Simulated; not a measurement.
**Mo2NO2 MXene monolayer in a perpendicular field**

Wanted: the out-of-plane response of the Mo2NO2 MXene monolayer. A positive field points along +c.

Program: an electronic-structure code. Level of theory: plane-wave DFT, PBE-D3(BJ), built-in PAW (set soft_1); PAW set soft_1. Results are calculated unless marked as measured.

Most raw output is cut from this account.

## Step 1: Set-up

The cell holds 5 atoms: 2 O, 2 Mo and 1 N. Its edges and angles: a = 2.953 Å, b = 2.953 Å, c = 40.192 Å, α = 90.0°, β = 90.0°, γ = 120.0°. Vacuum lies along c.

## Step 2: Relaxation

The starting cell is a guess, so the in-plane lattice and the atoms are relaxed first, with the slab cut off from its images along the normal.

Input file input.yaml:

```yaml
crystal:
  lattice:
    - [2.953236, 0.0, 0.0]
    - [-1.476618, 2.5575773994, 0.0]
    - [0.0, 0.0, 40.1923190102]
  atoms:
    - { symbol: O, position: [0.3333333333, 0.6666666667, 0.4428706887] }
    - { symbol: Mo, position: [0.6666666667, 0.3333333333, 0.4710076882], spin: 1.0 }
    - { symbol: "N", position: [0.0, 0.0, 0.5] }
    - { symbol: Mo, position: [0.3333333333, 0.6666666667, 0.5289923118], spin: 1.0 }
    - { symbol: O, position: [0.6666666667, 0.3333333333, 0.5571293113] }
  periodic: [true, true, false]
magnetization:
  spin_polarized: true
kpoints:
  mp_grid: { grid: [12, 12, 1] }
hamiltonian:
  xc: pbe
  dispersion: d3bj
  pseudopotentials: { kind: paw, paw: { folder: soft_1 } }
scf:
  occupations: { method: fermi_dirac, width: 0.05 }
  convergence: { dr2_threshold: 1.0e-09 }
relax:
  f_tol: 0.004
  max_steps: 90
  cell: {}
output:
  write_potential: true
  write_density: true
  volumetric_format: npy
```

Launch:

```sh
> dft run input.yaml --threads 2 --pin off --max-ram 3072MiB --backend cpu --events-out ev --progress --plain --runs-dir out
```

It took 3.3 min on 2 threads of Arm Neoverse V1, shared host; peak memory 0.76 GiB.

Step by step:

```
step  energy less that of the first step (eV)  largest force component (eV/Å)  volume (Å³)
   1                                   0.0000                          0.8939       303.58
   2                                  -0.2667                          0.9281       323.02
   3                                  -0.4712                          1.4013       354.30
   4                                  -0.5636                          0.4032       345.71
   5                                  -0.5829                          0.5047       346.15
   6                                  -0.5967                          0.0849       340.79
   7                                  -0.5975                          0.0096       342.10
   8                                  -0.5974                          0.0001       342.21
  9*                                  -0.6317                          0.0013       342.21
  10                                  -0.6321                          0.0015       343.55
  11                                  -0.6321                          0.0000       343.66
 12*                                  -0.6326                          0.0000       343.66
```

Relaxation steps marked * repeat the geometry before them on a plane-wave basis chosen anew for their cell, so energy and pressure can jump there.

The run keeps the 12 symmetry operations that it works with, so distortions that break them were not tested.

```
cell as run  before  after  change
      a (Å)   2.953  3.142  +6.4 %
      b (Å)   2.953  3.142  +6.4 %
```

The atoms that moved most (Å, along periodic axes as changes of fractional coordinates times the final cell, across vacuum about the mean position):

```
atom     dx     dy      dz  length
  O1  0.000  0.000   0.212   0.212
  O5  0.000  0.000  -0.212   0.212
 Mo2  0.000  0.000   0.121   0.121
 Mo4  0.000  0.000  -0.121   0.121
```

Final coordinates:

```xyz
5
Lattice="3.1422 0.0000 0.0000 -1.5711 2.7212 0.0000 0.0000 0.0000 40.1923" Properties=species:S:1:pos:R:3
O     0.0000    1.8141   18.0124
Mo    1.5711    0.9071   19.0521
N     0.0000    0.0000   20.0962
Mo    0.0000    1.8141   21.1402
O     1.5711    0.9071   22.1800
```

This step gave:

```yaml
energy_at_zero_smearing: -11432.4457 eV
```

The lattice constant a goes from 2.953 to 3.142 Å.

## Step 3: Atoms held, field 0

A sawtooth potential applies the field, turning back in the middle of the vacuum. With the dipole correction the typed value is the field outside the slab. The induced dipole is small, so the SCF threshold is tight.

The cell differs from the one that the last finished run ended in (c 40.192 → 22.168 Å).

Input file input.yaml:

```yaml
crystal:
  lattice:
    - [3.1421613821, 0.0, 0.0]
    - [-1.5710806911, 2.7211915797, 0.0]
    - [0.0, 0.0, 22.167603577]
  atoms:
    - { symbol: O, position: [0.3333333333, 0.6666666667, 0.4059978774] }
    - { symbol: Mo, position: [0.6666666667, 0.3333333333, 0.452903636] }
    - { symbol: "N", position: [0.0, 0.0, 0.5] }
    - { symbol: Mo, position: [0.3333333333, 0.6666666667, 0.547096364] }
    - { symbol: O, position: [0.6666666667, 0.3333333333, 0.5940021226] }
kpoints:
  mp_grid: { grid: [18, 18, 1] }
  band_path:
    path: [[0, 0, 0], [0.5, 0, 0], [0.33333333, 0.33333333, 0], [0, 0, 0]]
    npoints: 16
hamiltonian:
  xc: pbe
  dispersion: d3bj
  pseudopotentials: { kind: paw, paw: { folder: soft_1 } }
scf:
  occupations: { method: fermi_dirac, width: 0.02585 }
  convergence: { dr2_threshold: 1.0e-10 }
efield:
  axis: 3
  dipole_correction: true
  ramp_position: 0.97
  ramp_width: 0.06
  amplitude: 0
output:
  dos: { projected: true, e_range: [-6, 5] }
  write_potential: true
  write_density: true
  volumetric_format: npy
  elf: true
```

Wall time 21 s (2 threads); peak memory 0.51 GiB.

Numbers from this step:

```
energy at zero smearing   : -11432.4462 eV
work function, upper face : 6.098 eV
dipole along the normal   : 3.63e-7 e·Å
```

Running mean over a fixed 2.5 Å (it still follows the layers) of the planar mean; the ramp of the sawtooth is left out. Electron's electrostatic potential energy less the Fermi level against z:

z (Å), electron's electrostatic potential energy less the Fermi level (eV) and a bar from the least value:
```
      3.0        6.1 ##############################
      3.5        6.1 ##############################
      4.0        6.1 ##############################
      4.5        6.1 ##############################
      5.0        6.1 ##############################
      5.5        6.1 ##############################
      6.0        6.1 ##############################
      6.5        6.1 ##############################
      7.0        5.9 ##############################
      7.5        4.8 ############################
      8.0        2.2 #########################
      8.5       -1.8 ###################
      9.0       -6.8 #############
      9.5      -11.0 #######
     10.0      -13.6 ###
     10.5      -15.0 #
     11.0      -16.0 
     11.5      -15.4 #
     12.0      -14.1 ###
     12.5      -12.1 #####
     13.0       -8.3 ##########
     13.5       -3.4 #################
     14.0        1.0 #######################
     14.5        4.1 ###########################
     15.0        5.7 #############################
     15.5        6.0 ##############################
     16.0        6.1 ##############################
     16.5        6.1 ##############################
     17.0        6.1 ##############################
     17.5        6.1 ##############################
     18.0        6.1 ##############################
     18.5        6.1 ##############################
     19.0        6.1 ##############################
```

The density of states has structure finer than the step of the table below, so its rows give means over 0.2 eV, whole bins alone (the curve runs from -6 to 1.99 eV). Peaks (eV: height): -4.84: 8.51, -4.68: 9.55, -4.35: 14.3, -1.84: 10.1, 0.20: 10.8, 1.25: 13.6, 1.69: 14.9.

Table of density of states by energy, zero at the Fermi level; means over each step:

```
energy (eV)  density of states (states/eV a cell)
       -5.8                                  1.65
       -5.6                                  2.53
       -5.4                                  2.86
       -5.2                                  3.33
       -5.0                                  2.22
       -4.8                                  5.03
       -4.6                                  3.71
       -4.4                                  7.29
       -4.2                                  5.20
       -4.0                                  4.09
       -3.8                                  2.94
       -3.6                                  1.52
       -3.4                                  2.29
       -3.2                                  4.57
       -3.0                                 0.829
       -2.8                                  1.37
       -2.6                                     0
       -2.4                                0.0818
       -2.2                                 0.267
       -2.0                                 0.894
       -1.8                                  5.54
       -1.6                                  1.88
       -1.4                                  1.45
       -1.2                                  1.21
       -1.0                                  1.17
       -0.8                                  2.74
       -0.6                                  2.87
       -0.4                                  3.19
       -0.2                                  2.63
        0.0                                  2.87
        0.2                                  3.37
        0.4                                     0
        0.6                                     0
        0.8                                 0.776
        1.0                                  1.01
        1.2                                  8.17
        1.4                                  6.32
        1.6                                  9.20
        1.8                                  3.48
```

Projected DOS per atom over height of the atomic layer and energy from the Fermi level. Layers: O Mo N Mo O from below.

Ten even steps from '_' (0.00 states/eV) to '@' (2.88 states/eV), each cell a mean:
```
__++..++__
..@@..@@..
__**__**__
__________
__________
__==..==__
__==__==__
..::__::..
__..__..__
__..__..__
::--__--::
__________
__________
..______..
==__::__==
::______::
==......==
##::..::##
++::__::++
--..__..--
::..__..::
----__----
```
Columns: height of the atomic layer (Å) from 9 to 13.2; rows upwards: energy from the Fermi level (eV) from -5.96 to 1.96.

Electronic bands along the path, in eV, zero at the Fermi level:

```
  point  band 20  band 21  band 22  band 23  band 24  band 25  band 26  band 27
      Γ    -3.00    -2.50    -2.50    -0.34     0.72     0.72     1.60     2.54
halfway    -3.28    -1.81    -0.93    -0.04     1.24     1.44     1.73     2.48
      M    -3.14    -1.89    -0.16     0.06     1.12     1.28     1.57     3.17
halfway    -3.35    -1.47    -0.35    -0.29     1.24     1.52     1.83     3.19
      K    -4.06    -0.85    -0.85    -0.70     1.54     1.54     2.17     3.83
halfway    -3.26    -1.78    -0.88     0.18     1.31     1.50     1.58     2.45
      Γ    -3.00    -2.50    -2.50    -0.34     0.72     0.72     1.60     2.54
```

ELF in the ca plane at fractional y = 0.333, with atoms of Mo and O within 0.2 Å of it. It is the smooth field of the valence electrons, not physical close to the nuclei.

Ten even steps from '0' (0.00) to '9' (0.85), each cell a mean:
```
00000000000000001212564232125887520000000000
00000000000000000126877422148889842000000000
00000000000000000138758621168569952000000000
00000000000000000126887422148899841000000000
00000000000000001222453232124787420000000000
00000000000000024553112442232221100000000000
00000000000000125665213552342100000000000000
00000000000000013553112442221232100000000000
```
Columns run along c (16.0 Å, from fractional 0.12 to 0.84 of the cell), rows up along a (3.1 Å). Atoms in or near the plane, at fractional coordinates: Mo at (0.45, 0.67), O at (0.59, 0.67).

Valence density in the ca plane at fractional y = 0.333, with atoms of Mo and O within 0.2 Å of it. It is the smooth field of the valence electrons, not physical close to the nuclei.

Ten steps, logarithmic in the rise over the least value, from '0' (0.0 e/Å³) to '9' (7.0 e/Å³), each cell a mean:
```
00000000000000001235676443345554200000000000
00000000000000000247998643347886310000000000
00000000000000000248999743347997410000000000
00000000000000000247998643346886310000000000
00000000000000001234665443344553100000000000
00000000000000002344334444554321000000000000
00000000000000002344333455554211000000000000
00000000000000001333444444444321000000000000
```
Columns run along c (16.0 Å, from fractional 0.12 to 0.84 of the cell), rows up along a (3.1 Å). Atoms in or near the plane, at fractional coordinates: Mo at (0.45, 0.67), O at (0.59, 0.67).

Electrostatic potential energy in the ca plane at fractional y = 0.333, with atoms of Mo and O within 0.2 Å of it. With pseudopotentials it is smooth inside the atoms' cores, unlike the true potential.

Ten even steps from '0' (-48 eV) to '9' (6 eV), each cell a mean:
```
99999999999999999999975224788787789999999999
99999999999999999999860000588884137999999999
99999999999999999999850000378872016999999999
99999999999999999999861000588884238999999999
99999999999999999999985335788778789999999999
99999999999999999999988778876567899999999999
99999999999999999999988888876457899999999999
99999999999999999999988777877667899999999999
```
Columns run along c (16.0 Å, from fractional 0.07 to 0.79 of the cell; values clipped at the 3rd and 97th percentile), rows up along a (3.1 Å). Atoms in or near the plane, at fractional coordinates: Mo at (0.45, 0.67), O at (0.59, 0.67).

The work function of the upper face is 6.10 eV.

## Step 4: Atoms held, field 0.1 V/Å

Edit input.yaml of step 3 so:

```diff
@@ -26,7 +26,6 @@
   dipole_correction: true
-  ramp_position: 0.97
-  ramp_width: 0.06
-  amplitude: 0
+  ramp_position: 0.926
+  ramp_width: 0.148
+  amplitude: 0.1
 output:
-  dos: { projected: true, e_range: [-6, 5] }
   write_potential: true
@@ -34,2 +33 @@
   volumetric_format: npy
-  elf: true
```

Elapsed: 21 s, on 2 threads; peak memory 0.49 GiB.

The dipole is 0.0245 e·Å.

## Step 5: Single point, field -0.1 V/Å

Edit input.yaml of step 4 so:

```diff
@@ -28,3 +28,3 @@
   ramp_width: 0.148
-  amplitude: 0.1
+  amplitude: -0.1
 output:
```

The job ended after 21 s (2 threads; peak memory 0.49 GiB).

The dipole is -0.0245 e·Å.

## Step 6: Response, atoms held

This step: plane-wave DFT, PBE-D3(BJ), built-in PAW (set soft_1); response to a field along the normal, atoms held; PAW set soft_1.

The dipoles give the slope, and the difference of two potentials shows where the field is screened.

Numbers from this step:

```
equivalent conductor thickness p/(ε₀AE) : 5.183 Å
distance between the outer atoms        : 4.168 Å
```

Dipole of the cell against applied field:

```
applied field (V/Å)  dipole of the cell (e·Å)
            -0.1000                   -0.0245
             0.0000                    3.6e-7
             0.1000                    0.0245
```

Local field over the applied field, running mean. From the potentials at -0.1 and 0.1 V/Å; running mean over 2.5 Å. The local field over applied field by z:

z (Å), local field over applied field and a bar:
```
     4.14      1.000 ##############################
     4.58      1.000 ##############################
     4.88      1.000 ##############################
     5.32      0.999 ##############################
     5.62      0.997 ##############################
     6.06      0.992 ##############################
     6.35      0.983 #############################
     6.80      0.952 #############################
     7.09      0.912 ###########################
     7.54      0.811 ########################
     7.83      0.724 ######################
     8.28      0.573 #################
     8.57      0.467 ##############
     9.01      0.314 #########
     9.46      0.182 #####
     9.75      0.116 ###
    10.20      0.052 #
    10.49      0.029 
    10.94      0.019 
    11.23      0.019 
    11.67      0.029 
    11.97      0.052 #
    12.41      0.116 ###
    12.71      0.182 #####
    13.15      0.314 #########
    13.60      0.467 ##############
    13.89      0.573 #################
    14.34      0.724 ######################
    14.63      0.811 ########################
    15.07      0.912 ###########################
    15.37      0.952 #############################
    15.81      0.983 #############################
    16.11      0.992 ##############################
    16.55      0.997 ##############################
    16.85      0.999 ##############################
    17.29      1.000 ##############################
    17.59      1.000 ##############################
    18.03      1.000 ##############################
```

Electrons, planar mean, per unit field. The induced electron density by z:

```
z (Å)  induced electron density (e/Å³ per V/Å)
  4.5                                   4.8e-7
  5.0                                   1.8e-6
  5.5                                   6.9e-6
  6.0                                   2.6e-5
  6.5                                   9.5e-5
  7.0                                   3.3e-4
  7.5                                  0.00102
  8.0                                  0.00262
  8.5                                  0.00343
  9.0                                  0.00199
  9.5                                   7.3e-4
 10.0                                   5.3e-4
 10.5                                   2.8e-4
 11.0                                   1.1e-4
 11.5                                  -4.1e-4
 12.0                                  -4.5e-4
 12.5                                  -1.6e-4
 13.0                                 -0.00226
 13.5                                 -0.00268
 14.0                                 -0.00323
 14.5                                 -0.00145
 15.0                                  -4.9e-4
 15.5                                  -1.5e-4
 16.0                                  -4.1e-5
 16.5                                  -1.1e-5
 17.0                                  -2.8e-6
 17.5                                  -7.3e-7
 18.0                                  -1.7e-7
```

By hand: between -0.1 and 0.1 V/Å the dipole changes by 0.04898 e·Å, a slope of 0.2449 e·Å²/V. A perfect conductor of thickness t has p = ε₀AEt, so t = 180.95 × 0.2449 / 8.550 = 5.18 Å (e/ε₀ = 180.95 V·Å, A in Å²).

The induced dipole is that of a conductor 5.18 Å thick.

## Step 7: Summary of results

```
gap without field                          : none
work function, upper face                  : 6.10 eV
equivalent conductor thickness, atoms held : 5.18 Å
```

What this shows: The induced dipole equals that of a perfect conductor 5.18 Å thick, while the outer atoms lie 4.17 Å apart. There is no gap over 0.03 eV, with or without the field. The first relaxation ran with spin and lost its moment, and the later runs have none; other magnetic states were not tried. Spin-orbit coupling is left out, which matters for the bands of elements this heavy. The MXene's terminations sit over the metal atoms of its far layer; the site over carbon or nitrogen, which some compounds prefer, was not run.

[Logs are printed without paths, hosts, clocks, repeated set-up lines and the standing remarks that a program may print on its own settings, such as how far it seeks lower states.]

[Hosts, paths, dates, database ids (printed as entryN), source tags and the programs' standing remarks are cut or masked in the printed files.]

[Maps of the electrostatic potential energy from the program leave out the sawtooth potential of an applied field or a dipole correction, so their vacuum need not be flat; planar profiles and work functions include it.]

[The density of states shown here was stored with 400 of the rows of the run's finer table, so its peaks can read low, often by over a quarter, or be missed, and its means over a window can be off by a tenth or more.]
